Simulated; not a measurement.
# Levels of theory for the phonons of CsHfI3 (built on the sites of a database entry of CsSnBr3), part 2 of 3

Which level is worth its cost for the vibrations of CsHfI3 (built on the sites of a database entry of CsSnBr3)?

DFT PBEsol, scalar-relativistic, plane waves, PAW (the session's first sound run).

So far. Step 4 (Relaxing to small forces for the phonons): The forces vanish by symmetry and the pressure is 0.000 GPa, within the tolerances set. The cell now holds 37.15 Å³/atom.

The structure was built from a prototype and need not be the compound's stable phase.

### Step 5. Phonons at this level, cutoff 420 eV, task phonons by linear response

Phonons at the base level, against which the other rungs are read.

input.yaml reads:

```yaml
crystal:
  lattice:
    - [5.7059531199, 0.0, 0.0]
    - [0.0, 5.7059531199, 0.0]
    - [0.0, 0.0, 5.7059531199]
  atoms:
    - { symbol: Cs, position: [0.0, 0.0, 0.0] }
    - { symbol: Hf, position: [0.5, 0.5, 0.5] }
    - { symbol: I, position: [0.5, 0.0, 0.5] }
    - { symbol: I, position: [0.5, 0.5, 0.0] }
    - { symbol: I, position: [0.0, 0.5, 0.5] }
kpoints:
  mp_grid: { grid: [6, 6, 6] }
hamiltonian:
  xc: pbesol
scf:
  occupations: { method: methfessel_paxton, width: 0.2 }
output:
  eigenvalues: true
phonons:
  method: dfpt
```

Started as:

```sh
dft run input.yaml --threads 8 --pin off --max-ram 14336MiB --backend cpu --events-out ev --progress --plain --runs-dir out
```

Numbers of over 12 decimals in the logs are rounded to 6 here.

Log:

```text
zone centre: on kpoints.mp_grid the ground state, and the responses unless they are solved on pairs of k-points, stand on 64 of the mesh's 216 k-points, reduced under 8 symmetry operations, with k and −k counted as one. Each operation leaves every solved displacement unchanged or reverses it
[...]
Crystal: 5 atoms, lattice volume = 185.774 Å³
Basis set: ecut = 420 eV, 3695 PW (Γ), exchange–correlation on 80×80×80 points (8 copies of the dense FFT grid, shifted against one another)
Bands: 52, of which v1, the nominal top of the filled ones, is band 43 counted from 1 (42 counted from 0)
Symmetry: 48 space group operations
k-points: 64 of 216 (irreducible under 8 space group operations)
[...]
SCF iter   1: F=—  HF=-43484.469567 eV  |F-HF|=—  |Δ(HF+E_count)|=         —  Δρ=2.48e-3  dr2=2.00e-2  ethr=1.77e-3  ⟨swp⟩=9.0  Hψ=13976  notcnv=0
[...]
SCF iter  11: F=-43484.464235 eV  HF=-43484.464235 eV  |F-HF|=1.46e-11  |Δ(HF+E_count)|=  7.28e-11  S|Δr|=    0.00e0  Δρ=5.81e-8  dr2=3.56e-12  ethr=1.00e-12  ⟨swp⟩=13.4  Hψ=19992  notcnv=0
SCF 1 converged in 11 iterations: F = -43484.464235 eV  dr2 = 3.56e-12
[...]
DFPT response loops at Γ: preconditioner auto → Kerker (q_TF=auto, 2.400 Å⁻¹) (partly filled bands, converged f_vac=0.070); β = 1.00, the filter's whole step (`scf.mixing.beta` (0.50) is not read by the response loops under this deck's `scf.mixing.preconditioner`; to damp them name `kerker` or `kerker_dos`, under which they read `scf.mixing.beta`, and type it under 1.00, their step now; both keys bind the ground state too); Broyden in place of MSR1
SCF converged after 11 iterations
[...]
Free energy (F): -43484.464235 eV
[...]
Internal energy: -43484.437918 eV  (E = F + TS)
E sigma→0 (E₀):  -43484.457656 eV
Entropy (-TS):   -0.026316 eV (-5.263 meV/atom)
Fermi energy:    10.046418 eV
[...]
--- Band table (eV; the first three rows and the last of 64) ---
  k-point 0: bands = [... 39 lower, 6.4902, 6.4902, 6.4902, 8.8274, 8.8274, 8.8274, 9.7772, 10.5282, ... 5 higher]
  k-point 1: bands = [... 39 lower, 5.9682, 6.3659, 6.3659, 8.8522, 9.2498, 9.2498, 10.0507, 10.5591, ... 5 higher]
  k-point 2: bands = [... 39 lower, 5.6206, 6.2234, 6.2234, 8.9040, 10.0759, 10.0759, 10.1725, 10.5897, ... 5 higher]
  k-point 63: bands = [... 39 lower, 6.8377, 6.8377, 6.8377, 11.1351, 11.1351, 11.1351, 11.4063, 11.7794, ... 5 higher]
--- Phonons (Γ-DFPT): 4 representative perturbations + reference, on 64 of 216 k-points (Σ response iterations 12) ---
  k mesh reduced under 8 symmetry operations, with k and −k counted as one. Each operation leaves every solved displacement unchanged or reverses it
  ASR residual: 8.991e-5 → 0.000e0 eV/Å²; symmetrization residual: 2.240e-5 eV/Å²
  ASR residual per site (eV/Å²): 1.03e-5 4.46e-5 8.99e-5 8.99e-5 8.99e-5
  Γ frequencies (cm⁻¹): 0.00 0.00 0.00 32.18 32.18 32.18 39.47 39.47 39.47 55.10 55.10 55.10 166.45 166.45 166.45
  non-analytic LO–TO correction: not included (Born effective charges unavailable; polar crystals: no LO–TO splitting at Γ)
```

It took 46 s on 8 threads of Arm Neoverse V2, shared host; peak memory 2.5 GiB; 5.8 min of CPU time.

This step gave:

```yaml
sum_rule_residual_before_enforcement: 8.99e-5 eV/Å²
point_group: m-3m
highest_optical_mode_at_the_zone_centre_no_lo_to_term: 166.4 cm⁻¹
lowest_optical_zone_centre_mode: 32.18 cm⁻¹
```

Patterns of degenerate modes are one choice out of their space. The modes at Γ (shares of kinetic energy by element, %):

```csv
mode,frequency (cm⁻¹),symmetry,Cs %,Hf %,I %
1,0.0,acoustic,19,26,55
2,0.0,acoustic,19,26,55
3,0.0,acoustic,19,26,55
4,32.2,T1u,63,23,13
5,32.2,T1u,63,23,13
6,32.2,T1u,63,23,13
7,39.5,T2u,0,0,100
8,39.5,T2u,0,0,100
9,39.5,T2u,0,0,100
10,55.1,T1u,17,16,67
11,55.1,T1u,17,16,67
12,55.1,T1u,17,16,67
13,166.4,T1u,0,35,65
14,166.4,T1u,0,35,65
15,166.4,T1u,0,35,65
```

Displacements in mode 5 (32.2 cm⁻¹), the largest set to 1:
```
Cs1 -0.78  0.47  1.00
Hf2  0.41 -0.25 -0.52
I3  -0.06 -0.22  0.07
I4  -0.06  0.03 -0.46
I5   0.36  0.03  0.07
```

Displacements in mode 12 (55.1 cm⁻¹), the largest set to 1:
```
Cs1 -0.73  0.01  0.35
Hf2 -0.60  0.01  0.29
I3   1.00  0.00 -0.48
I4   1.00 -0.01  0.19
I5  -0.39 -0.01 -0.48
```

Acoustic zeros apart, the lowest mode solved is real, 32.2 cm⁻¹.

### Step 6. Relaxation at the next level, cutoff 420 eV, level LDA, PAW

LDA is the simplest rung. It overbinds, so a smaller cell is to be expected. The cell is relaxed at this level first, starting from the base cell; the level goes from PBEsol, PAW to LDA, PAW.

This step: DFT LDA, scalar-relativistic, plane waves, PAW.

input.yaml, as its differences from that of step 5:

```diff
@@ -14,3 +14,3 @@
 hamiltonian:
-  xc: pbesol
+  xc: lda
 scf:
@@ -18,4 +18,9 @@
 output:
+  forces: true
+  stress: true
   eigenvalues: true
-phonons:
-  method: dfpt
+relax:
+  adjacent_minimum: "off"
+  f_tol: 0.001
+  max_steps: 60
+  cell: { stress_tol: 0.01 }
```

Log:

```text
[...]
Crystal: 5 atoms, lattice volume = 185.774 Å³
Basis set: ecut = 420 eV, 3695 PW (Γ)
Bands: 52, of which v1, the nominal top of the filled ones, is band 43 counted from 1 (42 counted from 0)
Symmetry: 48 space group operations
[...]
k-points: 20 of 216
[...]
--- Relaxed structure (4 steps of the walk, 4 accepted, 1 SCFs on fresh bases) ---
[...]
cell:  # Å, volume = 178.4061 Å³
    - [5.629501, 0, 0]
    - [0, 5.629501, 0.0]
    - [0, 0.0, 5.629501]
  atoms:
    - { symbol: Cs, position: [0, 0, 0] }
    - { symbol: Hf, position: [0.5, 0.5, 0.5] }
    - { symbol: I, position: [0.5, 0, 0.5] }
    - { symbol: I, position: [0.5, 0.5, 0] }
    - { symbol: I, position: [0, 0.5, 0.5] }
[key lines of the parts left out:]
SCF converged after 8 iterations
Free energy (F): -43053.269289 eV
Fermi energy:    10.395462 eV
P = ⅓ Tr σ = -0.0001 GPa (-0.001 kbar)
```

Wall time 9.3 s (8 threads); peak memory 0.81 GiB.

Relaxation path:

```csv
step,energy less that of the first step (eV),largest force component (eV/Å),pressure (GPa),volume (Å³)
1,0.0000,0.0000,-1.33,185.77
2,-0.0326,0.0000,-0.21,179.43
3,-0.0334,0.0000,0.03,178.27
4,-0.0334,0.0000,0.00,178.41
5*,-0.0323,0.0000,0.00,178.41
```

Relaxation steps marked * repeat the geometry before them on a plane-wave basis chosen anew for their cell, so energy and pressure can jump there.

The run keeps the 48 symmetry operations that it works with, so distortions that break them were not tested.

```csv
"conventional cell, symmetrised",before,after,change
a (Å),5.706,5.630,-1.3 %
b (Å),5.706,5.630,-1.3 %
c (Å),5.706,5.630,-1.3 %
volume (Å³/atom),37.15,35.68,-4.0 %
```

The relaxed structure:

```cif
data_structure
_symmetry_space_group_name_H-M 'P 1'
_symmetry_Int_Tables_number 1
_cell_length_a 5.6295
_cell_length_b 5.6295
_cell_length_c 5.6295
_cell_angle_alpha 90.000
_cell_angle_beta 90.000
_cell_angle_gamma 90.000
_cell_volume 178.41
loop_
_atom_site_label
_atom_site_type_symbol
_atom_site_fract_x
_atom_site_fract_y
_atom_site_fract_z
_atom_site_occupancy
Cs1 Cs 0.00000 0.00000 0.00000 1
Hf2 Hf 0.50000 0.50000 0.50000 1
I3 I 0.50000 0.00000 0.50000 1
I4 I 0.50000 0.50000 0.00000 1
I5 I 0.00000 0.50000 0.50000 1
```

Numbers from this step:

* pressure: -7.97e-5 GPa
* volume per atom: 35.68 Å³

The volume is 35.68 Å³/atom, -4.0 % against the base level.

The cell shrank by 4.0 % in volume.

### Step 7. Phonons at this level, cutoff 420 eV, task phonons by linear response (run 2)

Phonons at this level's own cell.

input.yaml, the sections that differ from step 6:

```yaml
crystal:
  lattice:
    - [5.6295010896, 0.0, 0.0]
    - [0.0, 5.6295010896, 0.0]
    - [0.0, 0.0, 5.6295010896]
  atoms:
    - { symbol: Cs, position: [0.0, 0.0, 0.0] }
    - { symbol: Hf, position: [0.5, 0.5, 0.5] }
    - { symbol: I, position: [0.5, 0.0, 0.5] }
    - { symbol: I, position: [0.5, 0.5, 0.0] }
    - { symbol: I, position: [0.0, 0.5, 0.5] }
output:
  eigenvalues: true
phonons:
  method: dfpt
# kpoints, hamiltonian, scf: as in step 6
# relax: removed
```

Log:

```text
[...]
Crystal: 5 atoms, lattice volume = 178.406 Å³
Basis set: ecut = 420 eV, 3431 PW (Γ), exchange–correlation on 80×80×80 points (8 copies of the dense FFT grid, shifted against one another)
Bands: 52, of which v1, the nominal top of the filled ones, is band 43 counted from 1 (42 counted from 0)
Symmetry: 48 space group operations
k-points: 64 of 216 (irreducible under 8 space group operations)
[...]
k-point 1: bands = [... 39 lower, 6.3180, 6.7447, 6.7447, 9.1185, 9.5483, 9.5483, 10.5105, 10.9226, ... 5 higher]
  k-point 2: bands = [... 39 lower, 5.8991, 6.5858, 6.5858, 9.1751, 10.4279, 10.4279, 10.6336, 10.9725, ... 5 higher]
  k-point 63: bands = [... 39 lower, 7.2235, 7.2235, 7.2235, 11.5108, 11.5108, 11.5108, 11.6687, 12.1400, ... 5 higher]
[...]
ASR residual: 4.779e-5 → 0.000e0 eV/Å²; symmetrization residual: 2.869e-5 eV/Å²
  ASR residual per site (eV/Å²): 4.75e-5 1.21e-5 4.78e-5 4.78e-5 4.78e-5
[...]
[key lines of the parts left out:]
SCF converged after 11 iterations
Free energy (F): -43053.269290 eV
Fermi energy:    10.395463 eV
```

Wall time 44 s (8 threads); peak memory 2.4 GiB; 5.5 min of CPU time.

The highest optical mode at the zone centre (no LO-TO term) is 179.1 cm⁻¹, +12.7 cm⁻¹ against the base run, at a volume -4.0 % from the base. Acoustic zeros apart, the lowest mode solved is real, 34.3 cm⁻¹.

### Step 8. Relaxation at the next level, cutoff 420 eV, level PBE, PAW

PBE is the common GGA; it tends to give cells a little large. The cell is relaxed at this level first, starting from the base cell; the level goes from PBEsol, PAW to PBE, PAW.

This step: DFT PBE, scalar-relativistic, plane waves, PAW.

input.yaml, as its differences from that of step 7:

```diff
@@ -2,5 +2,5 @@
   lattice:
-    - [5.6295010896, 0.0, 0.0]
-    - [0.0, 5.6295010896, 0.0]
-    - [0.0, 0.0, 5.6295010896]
+    - [5.7059531199, 0.0, 0.0]
+    - [0.0, 5.7059531199, 0.0]
+    - [0.0, 0.0, 5.7059531199]
   atoms:
@@ -14,3 +14,3 @@
 hamiltonian:
-  xc: lda
+  xc: pbe
 scf:
@@ -18,4 +18,9 @@
 output:
+  forces: true
+  stress: true
   eigenvalues: true
-phonons:
-  method: dfpt
+relax:
+  adjacent_minimum: "off"
+  f_tol: 0.001
+  max_steps: 60
+  cell: { stress_tol: 0.01 }
```

Log:

```text
[...]
Crystal: 5 atoms, lattice volume = 185.774 Å³
Basis set: ecut = 420 eV, 3695 PW (Γ), exchange–correlation on 80×80×80 points (8 copies of the dense FFT grid, shifted against one another)
Bands: 52, of which v1, the nominal top of the filled ones, is band 43 counted from 1 (42 counted from 0)
Symmetry: 48 space group operations
[...]
k-points: 20 of 216
[...]
--- Relaxed structure (4 steps of the walk, 4 accepted, 1 SCFs on fresh bases) ---
[...]
cell:  # Å, volume = 200.0586 Å³
    - [5.848607, 0, 0]
    - [0, 5.848607, 0]
    - [0, 0, 5.848607]
  atoms:
    - { symbol: Cs, position: [0, 0, 0] }
    - { symbol: Hf, position: [0.5, 0.5, 0.5] }
    - { symbol: I, position: [0.5, 0, 0.5] }
    - { symbol: I, position: [0.5, 0.5, 0] }
    - { symbol: I, position: [0, 0.5, 0.5] }
[key lines of the parts left out:]
SCF converged after 10 iterations
Free energy (F): -43934.443405 eV
Fermi energy:    9.258688 eV
P = ⅓ Tr σ = 0.0001 GPa (0.001 kbar)
```

Run time: 10 s. Hardware: 8 threads; peak memory 0.87 GiB.

The steps of the relaxation:

```csv
step,energy less that of the first step (eV),largest force component (eV/Å),pressure (GPa),volume (Å³)
1,0.0000,0.0000,2.13,185.77
2,-0.0804,0.0000,0.47,196.24
3,-0.0855,0.0000,0.08,199.41
4,-0.0856,0.0000,0.00,200.06
5*,-0.0868,0.0000,0.00,200.06
```

Relaxation steps marked * repeat the geometry before them on a plane-wave basis chosen anew for their cell, so energy and pressure can jump there.

Forces are held to the 48 operations that the run works with; a distortion that breaks them can't arise in this run.

```csv
"conventional cell, symmetrised",before,after,change
a (Å),5.706,5.849,+2.5 %
b (Å),5.706,5.849,+2.5 %
c (Å),5.706,5.849,+2.5 %
volume (Å³/atom),37.15,40.01,+7.7 %
```

The relaxed structure:

```cif
data_structure
_symmetry_space_group_name_H-M 'P 1'
_symmetry_Int_Tables_number 1
_cell_length_a 5.8486
_cell_length_b 5.8486
_cell_length_c 5.8486
_cell_angle_alpha 90.000
_cell_angle_beta 90.000
_cell_angle_gamma 90.000
_cell_volume 200.06
loop_
_atom_site_label
_atom_site_type_symbol
_atom_site_fract_x
_atom_site_fract_y
_atom_site_fract_z
_atom_site_occupancy
Cs1 Cs 0.00000 0.00000 0.00000 1
Hf2 Hf 0.50000 0.50000 0.50000 1
I3 I 0.50000 0.00000 0.50000 1
I4 I 0.50000 0.50000 0.00000 1
I5 I 0.00000 0.50000 0.50000 1
```

The volume is 40.01 Å³/atom, +7.7 % against the base level.

### Step 9. Phonons at this level, cutoff 420 eV, task phonons by linear response (run 3)

Phonons at this level's own cell.

input.yaml, the sections that differ from step 8:

```yaml
crystal:
  lattice:
    - [5.8486066977, 0.0, 0.0]
    - [0.0, 5.8486066977, 0.0]
    - [0.0, 0.0, 5.8486066977]
  atoms:
    - { symbol: Cs, position: [0.0, 0.0, 0.0] }
    - { symbol: Hf, position: [0.5, 0.5, 0.5] }
    - { symbol: I, position: [0.5, 0.0, 0.5] }
    - { symbol: I, position: [0.5, 0.5, 0.0] }
    - { symbol: I, position: [0.0, 0.5, 0.5] }
output:
  eigenvalues: true
phonons:
  method: dfpt
# kpoints, hamiltonian, scf: as in step 8
# relax: removed
```

Log:

```text
[...]
Crystal: 5 atoms, lattice volume = 200.059 Å³
Basis set: ecut = 420 eV, 3887 PW (Γ), exchange–correlation on 80×80×80 points (8 copies of the dense FFT grid, shifted against one another)
Bands: 52, of which v1, the nominal top of the filled ones, is band 43 counted from 1 (42 counted from 0)
Symmetry: 48 space group operations
k-points: 64 of 216 (irreducible under 8 space group operations)
[...]
k-point 1: bands = [... 39 lower, 5.2234, 5.5733, 5.5733, 8.2586, 8.5917, 8.5917, 9.0594, 9.7107, ... 5 higher]
  k-point 2: bands = [... 39 lower, 4.9868, 5.4582, 5.4582, 8.3013, 9.2007, 9.2979, 9.2979, 9.7241, ... 5 higher]
  k-point 63: bands = [... 39 lower, 6.0175, 6.0175, 6.0175, 10.2586, 10.2586, 10.2586, 10.7635, 11.0380, ... 5 higher]
[...]
ASR residual: 1.145e-4 → 0.000e0 eV/Å²; symmetrization residual: 3.005e-5 eV/Å²
  ASR residual per site (eV/Å²): 4.12e-7 4.11e-5 1.15e-4 1.15e-4 1.15e-4
[...]
[key lines of the parts left out:]
SCF converged after 12 iterations
Free energy (F): -43934.443405 eV
Fermi energy:    9.258689 eV
```

Wall time 48 s (8 threads); peak memory 2.7 GiB.

Patterns of degenerate modes are one choice out of their space. Modes at Γ, with each element's share of the kinetic energy:

```csv
mode,frequency (cm⁻¹),symmetry,Cs %,Hf %,I %
1,0.0,acoustic,19,26,55
2,0.0,acoustic,19,26,55
3,0.0,acoustic,19,26,55
4,31.3,T1u,70,19,10
5,31.3,T1u,70,19,10
6,31.3,T1u,70,19,10
7,40.2,T2u,0,0,100
8,40.2,T2u,0,0,100
9,40.2,T2u,0,0,100
10,55.2,T1u,10,22,68
11,55.2,T1u,10,22,68
12,55.2,T1u,10,22,68
13,142.6,T1u,0,33,67
14,142.6,T1u,0,33,67
15,142.6,T1u,0,33,67
```

The highest optical mode at the zone centre (no LO-TO term) is 142.6 cm⁻¹, -23.9 cm⁻¹ against the base run, at a volume +7.7 % from the base. Acoustic zeros apart, the lowest mode solved is real, 31.3 cm⁻¹.

### Step 10. Relaxation at the next level, cutoff 500 eV, level r2SCAN+rVV10, PAW

The meta-GGA r2SCAN uses the kinetic energy density and often gives cells nearer experiment than a GGA. The rVV10 kernel adds long-range dispersion to the meta-GGA, which matters where layers or molecules are weakly bound. The cell is relaxed at this level first, starting from the base cell; the level goes from PBEsol, PAW to r2SCAN+rVV10, PAW, with a cutoff of 500 eV. More than one thing changes, so a shift can't be laid on one alone.

This step: DFT r2SCAN+rVV10, scalar-relativistic, plane waves, PAW.

input.yaml, as its differences from that of step 9:

```diff
@@ -2,5 +2,5 @@
   lattice:
-    - [5.8486066977, 0.0, 0.0]
-    - [0.0, 5.8486066977, 0.0]
-    - [0.0, 0.0, 5.8486066977]
+    - [5.7059531199, 0.0, 0.0]
+    - [0.0, 5.7059531199, 0.0]
+    - [0.0, 0.0, 5.7059531199]
   atoms:
@@ -14,3 +14,4 @@
 hamiltonian:
-  xc: pbe
+  xc: r2scan
+  dispersion: rvv10
 scf:
@@ -18,4 +19,9 @@
 output:
+  forces: true
+  stress: true
   eigenvalues: true
-phonons:
-  method: dfpt
+relax:
+  adjacent_minimum: "off"
+  f_tol: 0.001
+  max_steps: 60
+  cell: { stress_tol: 0.01 }
```

Log:

```text
[...]
Crystal: 5 atoms, lattice volume = 185.774 Å³
Basis set: ecut = 500 eV, 4729 PW (Γ), exchange–correlation on 192×192×192 points (64 copies of the dense FFT grid, shifted against one another)
Bands: 52, of which v1, the nominal top of the filled ones, is band 43 counted from 1 (42 counted from 0)
Symmetry: 48 space group operations
[...]
k-points: 20 of 216
[...]
--- Relaxed structure (3 steps of the walk, 3 accepted, 1 SCFs on fresh bases) ---
[...]
cell:  # Å, volume = 189.5716 Å³
    - [5.744573, 0, 0]
    - [0, 5.744573, 0]
    - [0, 0, 5.744573]
  atoms:
    - { symbol: Cs, position: [0, 0, 0] }
    - { symbol: Hf, position: [0.500000, 0.500000, 0.500000] }
    - { symbol: I, position: [0.500000, 0, 0.500000] }
    - { symbol: I, position: [0.500000, 0.500000, 0] }
    - { symbol: I, position: [0, 0.500000, 0.500000] }
[key lines of the parts left out:]
SCF converged after 8 iterations
Free energy (F): -43996.117194 eV
Fermi energy:    10.002233 eV
P = ⅓ Tr σ = 0.0029 GPa (0.029 kbar)
```

It took 20 s on 8 threads; peak memory 1.5 GiB; 2.5 min of CPU time.

The steps of the relaxation:

```csv
step,energy less that of the first step (eV),largest force component (eV/Å),pressure (GPa),volume (Å³)
1,0.0000,0.0000,0.74,185.77
2,-0.0082,0.0000,0.04,189.37
3,-0.0082,0.0000,0.00,189.57
4*,-0.0086,0.0000,0.00,189.57
```

Relaxation steps marked * repeat the geometry before them on a plane-wave basis chosen anew for their cell, so energy and pressure can jump there.

Forces are held to the 48 operations that the run works with; a distortion that breaks them can't arise in this run.

```csv
"conventional cell, symmetrised",before,after,change
a (Å),5.706,5.745,+0.7 %
b (Å),5.706,5.745,+0.7 %
c (Å),5.706,5.745,+0.7 %
volume (Å³/atom),37.15,37.91,+2.0 %
```

The volume is 37.91 Å³/atom, +2.0 % against the base level.

[end of part 2 of 3]

[Logs are printed without paths, hosts, clocks, repeated set-up lines and the standing remarks that a program may print on its own settings, such as how far it seeks lower states.]

[Hosts, paths, dates, database ids (printed as entryN), source tags and the programs' standing remarks are cut or masked in the printed files.]
